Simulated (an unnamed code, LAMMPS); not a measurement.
# How settings change the result for liquid Na(Cl,I) at 1300 K (64 atoms), part 2 of 4

One fixed geometry of liquid Na(Cl,I) at 1300 K (64 atoms) is solved on a ladder of settings. A setting counts as converged where the r.m.s. difference of forces stays under 1 % of the r.m.s. force.

unnamed code; Kohn-Sham DFT, PBE, PAW (set soft_2), plane waves.

The cell: 32 Na, 17 Cl and 15 I. The network of bonds at the start is that of the classical potential that made the cell. The ion parameters were fitted for water, not for melts. Sampling is at Γ alone, for a cell whose shortest periodic width is 14 Å. The levels lack spin–orbit coupling.

So far. Step 4 (Functional revPBE): Forces differ from the reference by 32 meV/Å r.m.s., 11 % of their size; the pressure by +0.67 GPa and the gap by +0.22 eV.

## Step 5: Cutoff 350 eV

A lower cutoff means fewer plane waves; the question is what that does to the forces. It goes from 420 to 350 eV.

This step: Kohn-Sham DFT, PBE, PAW (set soft_2), plane waves (unnamed code).

input.yaml

```yaml
crystal:
  lattice:
    - [13.8144, 0.0, 0.0]
    - [0.0, 13.8144, 0.0]
    - [0.0, 0.0, 13.8144]
  atoms:
    [... the 64 atom lines of step 3 ...]
kpoints:
  mp_grid: { grid: [1, 1, 1] }
hamiltonian:
  xc: pbe
scf:
  occupations: { method: fixed }
output:
  forces: true
  stress: true
  populations: true
  dos:
    method: { smearing: { sigma: 0.1 } }
    de: 0.1
    projected: { site_lists: { Cl: [Cl], I: [I], Na: [Na] } }
  eigenvalues: true
basis:
  ecutwfc: "350 eV"
```

Started as:

```sh
$ dft run input.yaml --threads 8 --pin off --max-ram 15872MiB --backend cpu --events-out ev --progress --plain --runs-dir out
```

Log:

```text
Warning: basis.ecutwfc = 350 eV is below the records' recommended 420 eV, and the density's cutoff is lower with it unless basis.ecutrho_ratio is high enough to keep the records' density cutoff: compare with a run at a higher cutoff
[...]
Crystal: 64 atoms, lattice volume = 2636.308 Å³
Basis set: ecut = 350 eV, 39127 PW (Γ), exchange–correlation on 180×180×180 points (8 copies of the dense FFT grid, shifted against one another)
Bands: 398, of which v1, the nominal top of the filled ones, is band 331 counted from 1 (330 counted from 0)
Symmetry: 1 space group operations
[...]
k-points: 1
[...]
SCF iter   1: F=—  HF=-178695.866528 eV  |F-HF|=—  |Δ(HF+E_count)|=         —  Δρ=8.16e-4  dr2=6.96e-2  ethr=1.77e-3  ⟨swp⟩=6.0  Hψ=1208  notcnv=0  defer=65
[...]
SCF iter   7: F=—  HF=-178695.818572 eV  |F-HF|=—  |Δ(HF+E_count)|=   1.96e-6  Δρ=2.29e-6  dr2=1.87e-7  ethr=2.56e-10  ⟨swp⟩=2.0  Hψ=670  notcnv=0  defer=65
SCF iter   8: F=-178695.818573 eV  HF=-178695.818573 eV  |F-HF|=1.45e-8  |Δ(HF+E_count)|=   1.37e-7  Δρ=6.31e-7  dr2=1.36e-8  ethr=1.51e-11  ⟨swp⟩=19.0  Hψ=2815  notcnv=0
SCF 1 converged in 8 iterations: F = -178695.818573 eV  dr2 = 1.36e-8
[...]
SCF converged after 8 iterations
Free energy (F): -178695.818573 eV
[...]
Internal energy: -178695.818573 eV  (E = F + TS)
E sigma→0 (E₀):  -178695.818573 eV
Fermi energy:    0.571112 eV
[...]
Σ components = -178695.818573   (vs F -178695.818573, Δ=0.00e0)
--- Forces (eV/Å), atoms counted from 1 ---
  atom   1  Na    -0.29212139    -0.00825763    -0.15037859
  atom   2  Na     0.64094564    -0.30801190    -0.29537118
  atom   3  Na    -0.18910664     0.22846108    -0.09418906
  atom   4  Na    -0.18386522     0.20627079     0.20368794
[...]
atom  64  I     -0.10677138    -0.20761653    -0.31892592
  max |Σ_I F_I| component: 3.69e-5 eV/Å
--- Stress (GPa, compression-positive) ---
       -0.610218       0.052920      -0.207124
        0.052920      -0.762092       0.244636
       -0.207124       0.244636      -0.492953
  P = ⅓ Tr σ = -0.6218 GPa (-6.218 kbar)
--- Band table (eV) ---
[...]
--- Löwdin populations: 64 sites ---
  site symbol       q [e]
     0     Na      8.3190
     1     Na      8.3177
     2     Na      8.3164
[...]
63      I     17.6612
  spilling = 0.002080 (of n_electrons = 662.000000)
```

The job ended after 34 s (8 threads of Arm Neoverse N1, shared host; peak memory 2.5 GiB; 3.7 min of CPU time).

The program notes that the cutoff lies under the one recommended for these potentials.

Forces differ from the reference by 0.12 meV/Å r.m.s., 0.041 % of their size, well within a tolerance of 1 %; the energy by +2.1 meV/atom.

## Step 6: Support functions low

With localised support functions most steps grow linearly with size, though the diagonalisation grows faster unless the density matrix is cut; this run measures error and cost at this size.

This step: Kohn-Sham DFT, PBE, PAW (set soft_2), localised support functions (low) (unnamed code).

input.yaml, as its differences from that of step 5:

```diff
@@ -13,2 +13,4 @@
   occupations: { method: fixed }
+  eigensolver: { kind: { support_functions: { accuracy: low } } }
+  max_iter: 150
 output:
@@ -22,3 +24 @@
   eigenvalues: true
-basis:
-  ecutwfc: "350 eV"
```

Log:

```text
Warning: scf.eigensolver.kind.support_functions: disabling space-group detection — the functions' gradient is summed over unrotated k-points, so no spatial operation reduces the k-mesh or symmetrises the density; time reversal is kept, so that k and −k are solved as one point where they differ and the mesh holds both, and exact exchange and, on two spinor components, a DFT+U term hold to it where the run has them: [...]
settings of this run that can trade accuracy for cost: scf.eigensolver.kind.support_functions; scf.eigensolver.kind.support_functions.accuracy: low [...]
[...]
Crystal: 64 atoms, lattice volume = 2636.308 Å³
Basis set: ecut = 420 eV, 51483 PW (Γ), exchange–correlation on 192×192×192 points (8 copies of the dense FFT grid, shifted against one another)
Bands: 398, of which v1, the nominal top of the filled ones, is band 331 counted from 1 (330 counted from 0)
Symmetry: 1 space group operations
k-points: 1
[...]
SCF iter   1: F=—  HF=-178718.715182 eV  |F-HF|=—  |Δ(HF+E_count)|=         —  Δρ=4.55e-2  dr2=5.30e1  ethr=1.00e-1
[...]
SCF iter  11: F=—  HF=-178695.984322 eV  |F-HF|=—  |Δ(HF+E_count)|=   9.93e-4  Δρ=1.80e-5  dr2=1.44e-5  ethr=9.95e-9  κ⁻¹=2.1e-5(r=7)
SCF iter  12: F=-178695.985134 eV  HF=-178695.985134 eV  |F-HF|=6.87e-7  |Δ(HF+E_count)|=   8.12e-4  Δρ=7.61e-6  dr2=2.89e-6  ethr=2.18e-9
SCF 1 converged in 12 iterations: F = -178695.996315 eV  dr2 = 2.89e-6
[...]
output.dos: on the support functions the solved levels are converged up to 5.696 eV from the Fermi level, so that the curves end at 5.119 eV, below the run's highest bands: a larger scf.n_extra_bands or scf.max_iter (beside forces or a stress its default or more) can extend them
SCF converged after 12 iterations
Stability not checked: this state was not tested for a lower state beside it, because the mixer in use, unlike msr1, does not test its closes by its own steps (another_mixer; see scf.mixing.algorithm and scf.lower_state_search)
Free energy (F): -178695.996315 eV
[...]
Internal energy: -178695.996315 eV  (E = F + TS)
E sigma→0 (E₀):  -178695.996315 eV
Fermi energy:    0.571354 eV
[...]
Σ components = -178695.996315   (vs F -178695.996315, Δ=0.00e0)
--- Forces (eV/Å), atoms counted from 1 ---
  atom   1  Na    -0.29221312    -0.00821810    -0.15034601
  atom   2  Na     0.64089766    -0.30800416    -0.29523645
  atom   3  Na    -0.18916505     0.22856920    -0.09434438
  atom   4  Na    -0.18372469     0.20633325     0.20390483
[...]
atom  64  I     -0.10695632    -0.20765740    -0.31914423
  max |Σ_I F_I| component: 1.07e-3 eV/Å
--- Stress (GPa, compression-positive) ---
       -0.608326       0.053049      -0.207162
        0.053049      -0.760351       0.244730
       -0.207162       0.244730      -0.491064
  P = ⅓ Tr σ = -0.6199 GPa (-6.199 kbar)
--- Band table (eV) ---
[...]
--- Löwdin populations: 64 sites ---
  site symbol       q [e]
     0     Na      8.3190
     1     Na      8.3177
     2     Na      8.3164
[...]
63      I     17.6612
  spilling = 0.002080 (of n_electrons = 662.000000)
[...]
```

Elapsed: 3 min, on 8 threads; peak memory 4.8 GiB; 22 min of CPU time.

The program notes that the band table was not solved further than the SCF left it and it switched symmetry off.

Keys that differ from the reference: support_functions.accuracy = "low" and scf.max_iter = 150.

Forces differ from the reference by 0.15 meV/Å r.m.s., 0.054 % of their size, well within a tolerance of 1 %; the energy by -0.68 meV/atom. It took 3 min and 12 cycles; the reference's time can't be set against it, since the two runs asked for unlike analyses.

## Step 7: Cutoff 600 eV

A higher cutoff tests whether the basis of the reference is converged. It goes from 420 to 600 eV.

This step: Kohn-Sham DFT, PBE, PAW (set soft_2), plane waves (unnamed code).

input.yaml, the sections that differ from step 6:

```yaml
scf:
  occupations: { method: fixed }
output:
  forces: true
  stress: true
  populations: true
  dos:
    method: { smearing: { sigma: 0.15 } }
    de: 0.1
    projected: { site_lists: { Cl: [Cl], I: [I], Na: [Na] } }
  eigenvalues: true
basis:
  ecutwfc: "600 eV"
# crystal, kpoints, hamiltonian: as in step 6
```

Log:

```text
[...]
Crystal: 64 atoms, lattice volume = 2636.308 Å³
Basis set: ecut = 600 eV, 88183 PW (Γ), exchange–correlation on 240×240×240 points (8 copies of the dense FFT grid, shifted against one another)
Bands: 398, of which v1, the nominal top of the filled ones, is band 331 counted from 1 (330 counted from 0)
Symmetry: 1 space group operations
[...]
k-points: 1
[...]
SCF iter   1: F=—  HF=-178696.041274 eV  |F-HF|=—  |Δ(HF+E_count)|=         —  Δρ=7.99e-4  dr2=6.94e-2  ethr=1.77e-3  ⟨swp⟩=6.0  Hψ=1211  notcnv=0  defer=64
[...]
SCF iter   7: F=—  HF=-178695.992942 eV  |F-HF|=—  |Δ(HF+E_count)|=   1.94e-6  Δρ=2.22e-6  dr2=1.69e-7  ethr=2.54e-10  ⟨swp⟩=2.0  Hψ=671  notcnv=0  defer=65
SCF iter   8: F=-178695.992942 eV  HF=-178695.992942 eV  |F-HF|=1.57e-8  |Δ(HF+E_count)|=   1.61e-7  Δρ=5.73e-7  dr2=1.34e-8  ethr=1.51e-11  ⟨swp⟩=19.0  Hψ=2823  notcnv=0
SCF 1 converged in 8 iterations: F = -178695.992942 eV  dr2 = 1.34e-8
[...]
SCF converged after 8 iterations
Free energy (F): -178695.992942 eV
[...]
Internal energy: -178695.992942 eV  (E = F + TS)
E sigma→0 (E₀):  -178695.992942 eV
Fermi energy:    0.571054 eV
[...]
Σ components = -178695.992942   (vs F -178695.992942, Δ=0.00e0)
--- Forces (eV/Å), atoms counted from 1 ---
  atom   1  Na    -0.29232560    -0.00813672    -0.15041340
  atom   2  Na     0.64107830    -0.30809221    -0.29540712
  atom   3  Na    -0.18901482     0.22848899    -0.09442413
  atom   4  Na    -0.18383197     0.20613841     0.20396428
[...]
atom  64  I     -0.10687403    -0.20770988    -0.31906262
  max |Σ_I F_I| component: 2.53e-5 eV/Å
--- Stress (GPa, compression-positive) ---
       -0.608843       0.052958      -0.207058
        0.052958      -0.760731       0.244635
       -0.207058       0.244635      -0.491338
  P = ⅓ Tr σ = -0.6203 GPa (-6.203 kbar)
--- Band table (eV) ---
[...]
--- Löwdin populations: 64 sites ---
  site symbol       q [e]
     0     Na      8.3190
     1     Na      8.3177
     2     Na      8.3164
[...]
63      I     17.6612
  spilling = 0.002081 (of n_electrons = 662.000000)
```

The job ended after 67 s (8 threads; peak memory 5.1 GiB; 8.3 min of CPU time).

Forces differ from the reference by 0.089 meV/Å r.m.s., 0.032 % of their size, well within a tolerance of 1 %; the energy by -0.62 meV/atom. It took 67 s and 8 cycles; the reference's time can't be set against it, since the two runs asked for unlike analyses.

## Step 8: Dispersion D3(BJ)

Semilocal functionals miss long-range dispersion, so a term for it is added. Such a term doesn't depend on the density, so the levels stay.

This step: Kohn-Sham DFT, PBE+D3(BJ), PAW (set soft_2), plane waves (unnamed code).

input.yaml, as its differences from that of step 7:

```diff
@@ -11,2 +11,3 @@
   xc: pbe
+  dispersion: d3bj
 scf:
@@ -22,3 +23 @@
   eigenvalues: true
-basis:
-  ecutwfc: "600 eV"
```

Log:

```text
[...]
Crystal: 64 atoms, lattice volume = 2636.308 Å³
Basis set: ecut = 420 eV, 51483 PW (Γ), exchange–correlation on 192×192×192 points (8 copies of the dense FFT grid, shifted against one another)
Bands: 398, of which v1, the nominal top of the filled ones, is band 331 counted from 1 (330 counted from 0)
Symmetry: 1 space group operations
[...]
k-points: 1
[...]
SCF iter   1: F=—  HF=-178705.599035 eV  |F-HF|=—  |Δ(HF+E_count)|=         —  Δρ=7.82e-4  dr2=6.95e-2  ethr=1.77e-3  ⟨swp⟩=6.0  Hψ=1210  notcnv=0  defer=65
[...]
SCF iter   7: F=—  HF=-178705.552274 eV  |F-HF|=—  |Δ(HF+E_count)|=   2.03e-6  Δρ=2.22e-6  dr2=1.76e-7  ethr=2.55e-10  ⟨swp⟩=2.0  Hψ=649  notcnv=0  defer=65
SCF iter   8: F=-178705.552274 eV  HF=-178705.552274 eV  |F-HF|=1.52e-8  |Δ(HF+E_count)|=   1.57e-7  Δρ=6.05e-7  dr2=1.39e-8  ethr=1.51e-11  ⟨swp⟩=19.0  Hψ=2815  notcnv=0
SCF 1 converged in 8 iterations: F = -178705.552274 eV  dr2 = 1.39e-8
[...]
SCF converged after 8 iterations
Free energy (F): -178705.552274 eV
[...]
Internal energy: -178705.552274 eV  (E = F + TS)
E sigma→0 (E₀):  -178705.552274 eV
Fermi energy:    0.571037 eV
[...]
Σ components = -178705.552274   (vs F -178705.552274, Δ=0.00e0)
--- Forces (eV/Å), atoms counted from 1 ---
  atom   1  Na    -0.29546762     0.00133383    -0.14171578
  atom   2  Na     0.64879287    -0.30638619    -0.29687889
  atom   3  Na    -0.19267905     0.22735230    -0.09046867
  atom   4  Na    -0.18345599     0.20468248     0.20481232
[...]
atom  64  I     -0.10863128    -0.20591990    -0.30533130
  max |Σ_I F_I| component: 4.88e-5 eV/Å
--- Stress (GPa, compression-positive) ---
       -1.257209       0.056774      -0.200283
        0.056774      -1.402407       0.243071
       -0.200283       0.243071      -1.129103
  P = ⅓ Tr σ = -1.2629 GPa (-12.629 kbar)
--- Band table (eV) ---
[...]
--- Löwdin populations: 64 sites ---
  site symbol       q [e]
     0     Na      8.3190
     1     Na      8.3178
     2     Na      8.3164
[...]
63      I     17.6612
  spilling = 0.002080 (of n_electrons = 662.000000)
```

Run time: 39 s. Hardware: 8 threads; peak memory 3.1 GiB.

Forces differ from the reference by 7.3 meV/Å r.m.s., 2.6 % of their size; the pressure by -0.64 GPa.

## Step 9: Functional r2SCAN (500 eV)

The meta-GGA r2SCAN uses the kinetic energy density as well as the density and its gradient. Besides, the cutoff goes from 420 to 500 eV.

This step: Kohn-Sham DFT, r2SCAN, PAW (set soft_2), plane waves (unnamed code).

input.yaml, as its differences from that of step 8:

```diff
@@ -10,4 +10,3 @@
 hamiltonian:
-  xc: pbe
-  dispersion: d3bj
+  xc: r2scan
 scf:
```

Log:

```text
[...]
Crystal: 64 atoms, lattice volume = 2636.308 Å³
Basis set: ecut = 500 eV, 67043 PW (Γ), exchange–correlation on 432×432×432 points (64 copies of the dense FFT grid, shifted against one another)
Bands: 398, of which v1, the nominal top of the filled ones, is band 331 counted from 1 (330 counted from 0)
Symmetry: 1 space group operations
[...]
k-points: 1
[...]
SCF iter   1: F=—  HF=-179073.346380 eV  |F-HF|=—  |Δ(HF+E_count)|=         —  Δρ=5.03e-3  dr2=3.87e-1  dr2_τ=3.67e-2  ethr=1.77e-3  ⟨swp⟩=6.0  Hψ=1134  notcnv=0  defer=65
[...]
SCF iter   7: F=—  HF=-179073.563573 eV  |F-HF|=—  |Δ(HF+E_count)|=   6.17e-6  Δρ=3.54e-6  dr2=4.54e-7  dr2_τ=2.15e-8  ethr=5.60e-10  ⟨swp⟩=2.0  Hψ=624  notcnv=0  defer=65
SCF iter   8: F=-179073.563574 eV  HF=-179073.563574 eV  |F-HF|=2.03e-8  |Δ(HF+E_count)|=   6.75e-7  Δρ=1.13e-6  dr2=5.43e-8  dr2_τ=2.92e-9  ethr=1.51e-11  ⟨swp⟩=20.0  Hψ=2673  notcnv=0
SCF 1 converged in 8 iterations: F = -179073.563574 eV  dr2 = 5.43e-8
[...]
SCF converged after 8 iterations
Free energy (F): -179073.563574 eV
[...]
Internal energy: -179073.563574 eV  (E = F + TS)
E sigma→0 (E₀):  -179073.563574 eV
Fermi energy:    0.271948 eV
[...]
Σ components = -179073.563574   (vs F -179073.563574, Δ=0.00e0)
--- Forces (eV/Å), atoms counted from 1 ---
  atom   1  Na    -0.30255762    -0.00852397    -0.14578569
  atom   2  Na     0.66285681    -0.32225625    -0.30230617
  atom   3  Na    -0.20852417     0.23807830    -0.10740779
  atom   4  Na    -0.19560308     0.23753518     0.21451208
[...]
atom  64  I     -0.10796410    -0.21825762    -0.31137157
  max |Σ_I F_I| component: 2.85e-4 eV/Å
--- Stress (GPa, compression-positive) ---
       -0.953544       0.066718      -0.214549
        0.066718      -1.105221       0.254131
       -0.214549       0.254131      -0.823893
  P = ⅓ Tr σ = -0.9609 GPa (-9.609 kbar)
--- Band table (eV) ---
[...]
--- Löwdin populations: 64 sites ---
  site symbol       q [e]
     0     Na      8.2980
     1     Na      8.3017
     2     Na      8.2954
[...]
63      I     17.6832
  spilling = 0.002010 (of n_electrons = 662.000000)
```

The job ended after 95 s (8 threads; peak memory 7.3 GiB).

Forces differ from the reference by 17 meV/Å r.m.s., 6.0 % of their size; the pressure by -0.34 GPa and the gap by +0.56 eV. It took 95 s and 8 cycles; the reference's time can't be set against it, since the two runs asked for unlike analyses.

(Continued in part 3 of 4.)

[Logs are printed without paths, hosts, clocks, repeated set-up lines and the standing remarks that a program may print on its own settings, such as how far it seeks lower states.]

[Hosts, paths, dates, database ids (printed as entryN), source tags and the programs' standing remarks are cut or masked in the printed files.]
